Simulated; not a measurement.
Entries from a set of simulations; values are calculated unless marked as measured.

```cif
data_zn
_symmetry_space_group_name_H-M 'P 1'
_symmetry_Int_Tables_number 1
_cell_length_a 2.6648
_cell_length_b 2.6648
_cell_length_c 63.7703
_cell_angle_alpha 90.000
_cell_angle_beta 90.000
_cell_angle_gamma 120.000
_cell_volume 392.17
loop_
_atom_site_label
_atom_site_type_symbol
_atom_site_fract_x
_atom_site_fract_y
_atom_site_fract_z
_atom_site_occupancy
Zn1 Zn 0.33333 0.66667 0.10977 1
Zn2 Zn 0.66667 0.33333 0.14855 1
Zn3 Zn 0.33333 0.66667 0.18734 1
Zn4 Zn 0.66667 0.33333 0.22612 1
Zn5 Zn 0.33333 0.66667 0.26491 1
Zn6 Zn 0.66667 0.33333 0.30370 1
Zn7 Zn 0.33333 0.66667 0.34248 1
Zn8 Zn 0.66667 0.33333 0.38127 1
Zn9 Zn 0.33333 0.66667 0.42005 1
Zn10 Zn 0.66667 0.33333 0.45884 1
Zn11 Zn 0.66667 0.33333 0.54116 1
Zn12 Zn 0.33333 0.66667 0.57995 1
Zn13 Zn 0.66667 0.33333 0.61873 1
Zn14 Zn 0.33333 0.66667 0.65752 1
Zn15 Zn 0.66667 0.33333 0.69630 1
Zn16 Zn 0.33333 0.66667 0.73509 1
Zn17 Zn 0.66667 0.33333 0.77388 1
Zn18 Zn 0.33333 0.66667 0.81266 1
Zn19 Zn 0.66667 0.33333 0.85145 1
Zn20 Zn 0.33333 0.66667 0.89023 1
_calc_subject 'Zn(0001) / 5.25 Å vacuum / Zn(0001): current against voltage'
_calc_method 'plane-wave DFT, PBE, PAW files; density and current solved under bias between two reservoirs (Landauer), atoms on ideal sites; PAW set soft_1 (and 1 further level or step)'
_calc_program 'unnamed code'
_calc_settings_of_one_run 'cutoff 420 eV, 8×8×1 k-mesh, Fermi-Dirac occupations, smearing width 0.1 eV, left face Zn(0001), right face Zn(0001), gap 5.25 A, plane to plane, PAW set soft 1'
_calc_cost '2 runs, 15 min in all on 4 threads of Arm Neoverse V1, shared host (the runs of this entry)'
_calc_notes 'The program’s warnings: xc potential rough in thin density. On every other k-point the current differs by up to 4.3 % (at 1 V), a sign, though no proof, that the mesh serves.'
_calc_conductance_at_0_v '3.1e13 S/m²'
_calc_current_density_at_0p3_v '8.97e12 A/m²'
_calc_current_density_at_0p6_v '1.71e13 A/m²'
_calc_current_density_at_1_v '2.75e13 A/m²'
_calc_current_density_at_1p5_v '4.03e13 A/m²'
_calc_current_density_at_2_v '5.52e13 A/m²'
_calc_voltage_drop_at_2_v '1.97 V'
```

[Logs are printed without paths, hosts, clocks, repeated set-up lines and the standing remarks that a program may print on its own settings, such as how far it seeks lower states.]

[Hosts, paths, dates, database ids (printed as entryN), source tags and the programs' standing remarks are cut or masked in the printed files.]
